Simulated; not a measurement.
# As (honeycomb bilayer): band gap by G0W0 on PBE

How far does one-shot GW move the PBE gap of As (honeycomb bilayer)?

Program: an electronic-structure code. Level of theory: PBE, then G0W0 on it, plane waves, PAW. Results are calculated unless marked as measured.

This is a report of a sequence of runs, with most program output left out.

In doubt: masses and optical values from hybrid runs of this build are listed as unsure (in some of the runs), which bears on the screening that GW takes from such a start.

## (1) The structure

The cell holds 4 atoms: 4 As. Cell: a = 3.610 Å, b = 3.610 Å, c = 39.400 Å, α = 90.0°, β = 90.0°, γ = 120.0°. Regions: layer 1 (As-hc), 2 atoms (2 As); layer 2 (As-hc), 2 atoms (2 As). Vacuum lies along c.

The start is a generated structure, not a measured one. At the settings of the band run the largest force is still 0.10 eV/Å. The Coulomb interaction is cut off across the vacuum.

## (2) Relaxing the structure

The structure is relaxed first.

This step: DFT, PBE-D3(BJ), plane waves, PAW; PAW set soft_1.

The input, input.yaml:

```yaml
crystal:
  lattice:
    - [3.61, 0.0, 0.0]
    - [-1.805, 3.1263517077, 0.0]
    - [0.0, 0.0, 39.4]
  atoms:
    - { symbol: As, position: [0.3333333333, 0.6666666667, 0.4581218274] }
    - { symbol: As, position: [0.6666666667, 0.3333333333, 0.4225888325] }
    - { symbol: As, position: [0.3333333333, 0.6666666667, 0.5774111675] }
    - { symbol: As, position: [0.0, 0.0, 0.5418781726] }
  periodic: [true, true, false]
kpoints:
  mp_grid: { grid: [6, 6, 1] }
hamiltonian:
  xc: pbe
  dispersion: d3bj
  pseudopotentials: { kind: paw, paw: { folder: soft_1 } }
scf:
  occupations: { method: fermi_dirac, width: 0.02 }
relax:
  f_tol: 0.01
  max_steps: 100
  cell: {}
```

Command:

```console
$ dft run input.yaml --threads 4 --pin off --max-ram 17510MiB --backend cpu --events-out ev --progress --plain --runs-dir out
```

Run time: 19 s. Hardware: 4 threads of Arm Neoverse V1, shared host; peak memory 0.69 GiB.

Relaxation path:

```
step  energy less that of the first step (eV)  largest force component (eV/Å)  volume (Å³)
   1                                   0.0000                          0.2348       444.67
   2                                  -0.0412                          0.0911       440.78
   3                                  -0.0443                          0.1540       441.41
   4                                  -0.0440                          0.1540       451.77
   5                                  -0.0512                          0.0204       445.72
   6                                  -0.0521                          0.0022       444.50
   7                                  -0.0522                          0.0018       445.66
  8*                                  -0.0523                          0.0018       445.66
```

Relaxation steps marked * repeat the geometry before them on a plane-wave basis chosen anew for their cell, so energy and pressure can jump there.

Forces are held to the 6 operations that the run works with; a distortion that breaks them can't arise in this run.

```
cell as run  before  after  change
      a (Å)   3.610  3.614  +0.1 %
      b (Å)   3.610  3.614  +0.1 %
```

The atoms that moved most (Å, along periodic axes as changes of fractional coordinates times the final cell, across vacuum about the mean position):

```
atom     dx     dy      dz  length
 As2  0.000  0.000   0.329   0.329
 As3  0.000  0.000  -0.327   0.327
 As4  0.000  0.000  -0.308   0.308
 As1  0.000  0.000   0.306   0.306
```

Final coordinates:

```xyz
4
Lattice="3.6140 0.0000 0.0000 -1.8070 3.1298 0.0000 0.0000 0.0000 39.4000" Properties=species:S:1:pos:R:3
As    0.0000    2.0866   18.3556
As    1.8070    1.0433   16.9791
As    0.0000    2.0866   22.4234
As    0.0000    0.0000   21.0418
```

## (3) The PBE band structure

Levels along a band path and on the mesh show where this functional puts the band edges.

This step: DFT, PBE, plane waves, PAW; PAW set soft_1.

The cell differs from the one that the last finished run ended in (c 39.400 → 34.100 Å).

The input, input.yaml:

```yaml
crystal:
  lattice:
    - [3.6140216397, 0.0, 0.0]
    - [-1.8070108198, 3.1298345498, 0.0]
    - [0.0, 0.0, 34.1]
  atoms:
    - { symbol: As, position: [0.3333333333, 0.6666666667, 0.4605382357] }
    - { symbol: As, position: [0.6666666667, 0.3333333333, 0.4201710898] }
    - { symbol: As, position: [0.3333333333, 0.6666666667, 0.5798289102] }
    - { symbol: As, position: [0.0, 0.0, 0.5393127321] }
  periodic: [true, true, false]
kpoints:
  mp_grid: { grid: [6, 6, 1] }
  band_path:
    path:
      - [0, 0, 0]
      - [0.5, 0, 0]
      - [0.3333333333333, 0.3333333333333, 0]
      - [0, 0, 0]
    npoints: 10
hamiltonian:
  xc: pbe
  pseudopotentials: { kind: paw, paw: { folder: soft_1 } }
scf:
  occupations: { method: fermi_dirac, width: 0.02 }
  n_extra_bands: 5
output:
  eigenvalues: true
  forces: true
  stress: true
  write_density: true
  write_potential: true
  elf: true
  volumetric_format: npy
```

Run time: 7.6 s. Hardware: 4 threads; peak memory 0.78 GiB.

Numbers from this step:

* filled bands: 30
* gap: 0.3905 eV
* valence top at: k = (0.067, 0.067, 0.000)
* conduction bottom at: k = (0.350, 0.000, 0.000)
* least direct gap: 1.194 eV
* cell height: 34.10 Å
* thickness between outer atoms: 5.444 Å
* ionisation potential (top face): 4.434 eV
* electron affinity (top face): 4.044 eV

Over mesh and path the gap is 0.390 eV, from k = (0.067, 0.067, 0.000) to k = (0.350, 0.000, 0.000). The least direct gap found is 1.194 eV, at k = Γ.

Electronic bands along the path, in eV, zero at the top of the highest nominally filled band:

```
  point  band 27  band 28  band 29  band 30  band 31  band 32  band 33  band 34
      Γ    -1.06    -0.85    -0.85    -0.28     0.91     2.03     2.40     2.40
halfway    -2.24    -1.94    -1.68    -0.87     0.72     1.55     3.10     3.30
      M    -2.97    -2.65    -2.64    -2.11     0.79     1.05     2.46     2.96
halfway    -3.81    -3.26    -2.49    -2.11     1.42     1.76     2.45     3.08
      K    -3.62    -3.06    -2.84    -2.26     0.91     1.29     3.08     3.99
halfway    -3.30    -3.08    -1.56    -0.87     1.73     2.13     2.65     2.96
      Γ    -1.06    -0.85    -0.85    -0.28     0.91     2.03     2.40     2.40
```

Electrostatic potential energy in the ca plane at fractional y = 0.667, with atoms of As within 0.2 Å of it. With pseudopotentials it is smooth inside the atoms' cores, unlike the true potential.

Ten even steps from '0' (-20 eV) to '9' (0 eV), each cell a mean:
```
99999999999998655678889986446788899999999999
99999999999998644678899986436788999999999999
99999999999998765677788987666777899999999999
99999999999999877521158988775211489999999999
99999999999999986115305899862053058999999999
99999999999999985069913899860599138999999999
99999999999999986049704899860398048999999999
99999999999999887300027898873000169999999999
99999999999998877654578987766545789999999999
```
Columns run along c (16.0 Å, from fractional 0.26 to 0.73 of the cell; values clipped at the 3rd and 97th percentile), rows up along a (3.6 Å). Atoms in or near the plane, at fractional coordinates: As at (0.46, 0.33), As at (0.58, 0.33).

ELF in the ca plane at fractional y = 0.667, with atoms of As within 0.2 Å of it. It is the smooth field of the valence electrons, not physical close to the nuclei.

Ten even steps from '0' (0.00) to '9' (0.89), each cell a mean:
```
00000000002467766543210146665432210000000000
00000000012467765542100257665421100000000000
00000000001356666655431135666554432100000000
00000000000123445666775213456667887531000000
00000000000000135653588411245535899852100000
00000000000000024521279610245212799974100000
00000000000000124531378510245313799863100000
00000000000001235665787311356656899742000000
00000000000134556666663124566666765310000000
```
Columns run along c (16.0 Å, from fractional 0.26 to 0.73 of the cell), rows up along a (3.6 Å). Atoms in or near the plane, at fractional coordinates: As at (0.46, 0.33), As at (0.58, 0.33).

## (4) G0W0 on the 6×6×1 mesh

G0W0 replaces the xc potential by a self-energy built once from the orbitals of the start. Levels are corrected in the window of bands that the input names, at points of the mesh.

This step: G0W0 on PBE, plane waves, PAW; PAW set soft_1.

input.yaml, the sections that differ from step 3:

```yaml
kpoints:
  mp_grid: { grid: [6, 6, 1] }
scf:
  occupations: { method: fixed }
  convergence: { dr2_threshold: 1.0e-10 }
gw:
  n_empty_bands: 568
  ecut_chi: 75.0
  qp_bands: [v2, c2]
  qp_kpoints: band_edges
  screening: { model: contour_deformation }
# crystal, hamiltonian: as in step 3
# output: removed
```

Run time: 12 min. Hardware: 4 threads; peak memory 7 GiB.

Numbers from this step:

```
bands summed                                    : 598
plane waves in the screening matrix             : 607
q-points in the mesh                            : 36
G0W0 gap over the corrected points              : 1.199 eV
k of the valence top                            : 0, 0.1667, 0
k of the conduction bottom                      : 0, 0.3333, 0
starting gap on the mesh                        : 0.6188 eV
Z at the valence top                            : 0.7314
Z at the conduction bottom                      : 0.7452
least direct G0W0 gap over the corrected points : 1.955 eV
```

Over 5 of 7 irreducible mesh points the G0W0 gap is 1.199 eV, from k = (0.000, 0.167, 0.000) to k = (0.000, 0.333, 0.000). The PBE gap of this run on the mesh is 0.619 eV. The two states that bound the G0W0 gap lie that far apart at the start, so the correction of the gap is 1.199 − 0.619 = +0.580 eV.

Labels follow the order of the start: v1 is the top filled band, c1 the lowest empty one; levels that stay degenerate share a row, the window can cut a multiplet, doubted levels are not marked in this list, bands outside the window were not corrected, and the list may be a part of the corrected levels. Levels before and after the correction, in eV, zero at the valence-band top of each column:

```
           conduction bottom  valence top
Kohn-Sham               0.62         0.00
     G0W0               1.20         0.00
```

```
                    level  occupation  energy (eV)
Kohn-Sham  (0 0.167 0) v2           2       -1.244
Kohn-Sham  (0 0.167 0) v1           2        0.000
Kohn-Sham  (0 0.167 0) c1           0        1.553
Kohn-Sham  (0 0.167 0) c2           0        1.887
Kohn-Sham  (0 0.333 0) v2           2       -1.736
Kohn-Sham  (0 0.333 0) v1           2       -1.207
Kohn-Sham  (0 0.333 0) c1           0        0.619
Kohn-Sham  (0 0.333 0) c2           0        1.712
     G0W0  (0 0.167 0) v2           2       -1.302
     G0W0  (0 0.167 0) v1           2        0.000
     G0W0  (0 0.167 0) c1           0        2.236
     G0W0  (0 0.167 0) c2           0        2.537
     G0W0  (0 0.333 0) v2           2       -1.829
     G0W0  (0 0.333 0) v1           2       -1.280
     G0W0  (0 0.333 0) c1           0        1.199
     G0W0  (0 0.333 0) c2           0        2.314
```

The parts of the quasiparticle energy for the two states that bound the G0W0 gap, in eV on the run's own scale (QP = start + Σx + Σc − Vxc, with Σc at the quasiparticle energy):

```
             edge                      k  band   start       Σx      Σc      Vxc      Z      QP
      valence top  (0.000, 0.167, 0.000)    30  −4.734  −14.835   0.640  −13.863  0.731  −5.066
conduction bottom  (0.000, 0.333, 0.000)    31  −4.115   −8.779  −3.142  −12.169  0.745  −3.867
```

## (5) Spin-orbit coupling in PBE

This run has two-component orbitals with spin-orbit coupling.

This step: DFT, PBE with spin-orbit coupling, plane waves, PAW; PAW set soft_1.

The input, input.yaml:

```yaml
crystal:
  lattice:
    - [3.6140216397, 0.0, 0.0]
    - [-1.8070108198, 3.1298345498, 0.0]
    - [0.0, 0.0, 34.1]
  atoms:
    - { symbol: As, position: [0.3333333333, 0.6666666667, 0.4605382357] }
    - { symbol: As, position: [0.6666666667, 0.3333333333, 0.4201710898] }
    - { symbol: As, position: [0.3333333333, 0.6666666667, 0.5798289102] }
    - { symbol: As, position: [0.0, 0.0, 0.5393127321] }
  periodic: [true, true, false]
kpoints:
  mp_grid: { grid: [6, 6, 1] }
  band_path:
    path:
      - [0.0, 0.0, 0.0]
      - [0.5, 0.0, 0.0]
      - [0.3333333333, 0.3333333333, 0.0]
      - [0.0666666667, 0.0666666667, 0.0]
      - [0.35, 0.0, 0.0]
    npoints: 1
hamiltonian:
  xc: pbe
  pseudopotentials: { kind: paw_fr, paw: { folder: soft_1 } }
scf:
  occupations: { method: fermi_dirac, width: 0.02 }
  n_extra_bands: 10
magnetization:
  noncollinear: true
  spin_orbit: true
output:
  eigenvalues: true
  forces: true
  stress: true
```

It took 31 s on 4 threads; peak memory 2.1 GiB.

Numbers from this step:

```
gap                             : 0.3670 eV
valence top at                  : k = (0.067, 0.067, 0.000)
conduction bottom at            : k = (0.350, 0.000, 0.000)
least direct gap                : 1.161 eV
cell height                     : 34.10 Å
thickness between outer atoms   : 5.444 Å
ionisation potential (top face) : 4.410 eV
electron affinity (top face)    : 4.043 eV
```

Over mesh and listed points the gap is 0.367 eV, from k = (0.067, 0.067, 0.000) to k = (0.350, 0.000, 0.000). The least direct gap found is 1.161 eV, at k = Γ. PBE+SOC against PBE: 0.367 − 0.390 = −0.023 eV, with the same mesh, set of files (read in its fully relativistic form for the spin-orbit run) and cutoff, and both edges at the same k points. The spin-orbit run sees mesh and listed points alone, so its gap is an upper bound: the coupling can move an edge off these points, the more so as this crystal has no centre of inversion, and the change over the zone, its sign included where it is small, is not known.

## (6) Side by side

Each gap is the least one over the points named; times are wall times on shared hosts, not benchmarks. A G0W0 time includes the run's own self-consistent start. Runs with listed points see these and the mesh alone, so an edge that moves elsewhere is missed. Rows marked * are further runs, not shown as steps, whose inputs differ from the G0W0 step on the same start in the columns given; solver thresholds can differ too.

```
    level   mesh       files, cutoff  bands summed, screening                          points  gap (eV)            valence top      conduction bottom  least direct gap (eV)     time
      PBE  6×6×1  soft_1 PAW, 420 eV                        -                   mesh and path     0.390  (0.067, 0.067, 0.000)  (0.350, 0.000, 0.000)                  1.194    7.6 s
  PBE+SOC  6×6×1  soft_1 PAW, 420 eV                        -          mesh and listed points     0.367  (0.067, 0.067, 0.000)  (0.350, 0.000, 0.000)                  1.161     31 s
G0W0@PBE*  6×6×1  soft_1 PAW, 420 eV               259, 41 eV  5 of 7 irreducible mesh points     1.078  (0.000, 0.167, 0.000)  (0.000, 0.333, 0.000)                  1.928  1.8 min
 G0W0@PBE  6×6×1  soft_1 PAW, 420 eV               598, 75 eV  5 of 7 irreducible mesh points     1.199  (0.000, 0.167, 0.000)  (0.000, 0.333, 0.000)                  1.955   12 min
```

## (7) Results

- PBE gap over mesh and path: 0.390 eV, from k = (0.067, 0.067, 0.000) to k = (0.350, 0.000, 0.000)
- G0W0@PBE gap over 5 of 7 irreducible mesh points: 1.199 eV, from k = (0.000, 0.167, 0.000) to k = (0.000, 0.333, 0.000)
- PBE+SOC gap over mesh and listed points: 0.367 eV
- GW settings: 6×6×1 mesh, 568 empty bands, screening to 75 eV, PAW set soft_1 files
- known limits: finite bands, screening cutoff and k mesh; no spin-orbit coupling in G0W0

**Reading.** Over 5 of 7 irreducible mesh points the G0W0 gap is 1.199 eV, from k = (0.000, 0.167, 0.000) to k = (0.000, 0.333, 0.000). The PBE gap of this run on the mesh is 0.619 eV. The two states that bound the G0W0 gap lie that far apart at the start, so the correction of the gap is 1.199 − 0.619 = +0.580 eV. The valence state moves by −5.066 − (−4.734) = −0.332 eV and the conduction state by −3.867 − (−4.115) = +0.248 eV, on the run's own scale; with 259 bands the edge states move by −0.019 and +0.440 eV, so the split between the edges depends on the bands and cutoff. Over mesh and path, PBE puts the valence top at k = (0.067, 0.067, 0.000) and conduction bottom at k = (0.350, 0.000, 0.000), where no G0W0 correction was computed. The G0W0 gap over the whole zone is therefore not known from this run; at its settings it can only be equal to or under the 1.199 eV found, and no correction is carried over from another point. For the start itself the gap is 0.390 eV over mesh and path and 0.619 eV on the mesh of the G0W0 run. From 259 bands and 41 eV to 598 bands and 75 eV the gap moves by 1.199 − 1.078 = +0.121 eV; bands and screening cutoff rise together, so their parts are not told apart. Two runs can't test a law of convergence, so the limit is not known. G0W0 on other starts in this series, not shown as steps and not all at these settings: 1.385 eV on HSE06 (6×6×1, soft_1 PAW, 294 bands, 45 eV). PBE+SOC against PBE: 0.367 − 0.390 = −0.023 eV, with the same mesh, set of files (read in its fully relativistic form for the spin-orbit run) and cutoff, and both edges at the same k points. The spin-orbit run sees mesh and listed points alone, so its gap is an upper bound: the coupling can move an edge off these points, the more so as this crystal has no centre of inversion, and the change over the zone, its sign included where it is small, is not known. What spin-orbit coupling does to the G0W0 levels was not computed, so no sum with the G0W0 gap is formed. The G0W0 runs are scalar-relativistic. No pair of G0W0 runs that differ in the mesh alone is shown (6×6×1 is a supercell whose nearest images lie 22 Å apart), so the error from the mesh is not known here. G0W0 is shown with one set of atomic data (soft_1 PAW), so the error from the files is not known here.

[Paths, hosts, dates, memory and timing lines, banners, echoed tables and standing remarks are left out of the program output.]

[Logs are printed without paths, hosts, clocks, repeated set-up lines and the standing remarks that a program may print on its own settings, such as how far it seeks lower states.]

[Runs of the session that timed out or met a known fault of the program may be left out.]

[Cells called generated may have been cut or substituted from an entry of the Crystallography Open Database or the Materials Project.]

[Hosts, paths, dates, database ids (printed as entryN), source tags and the programs' standing remarks are cut or masked in the printed files.]
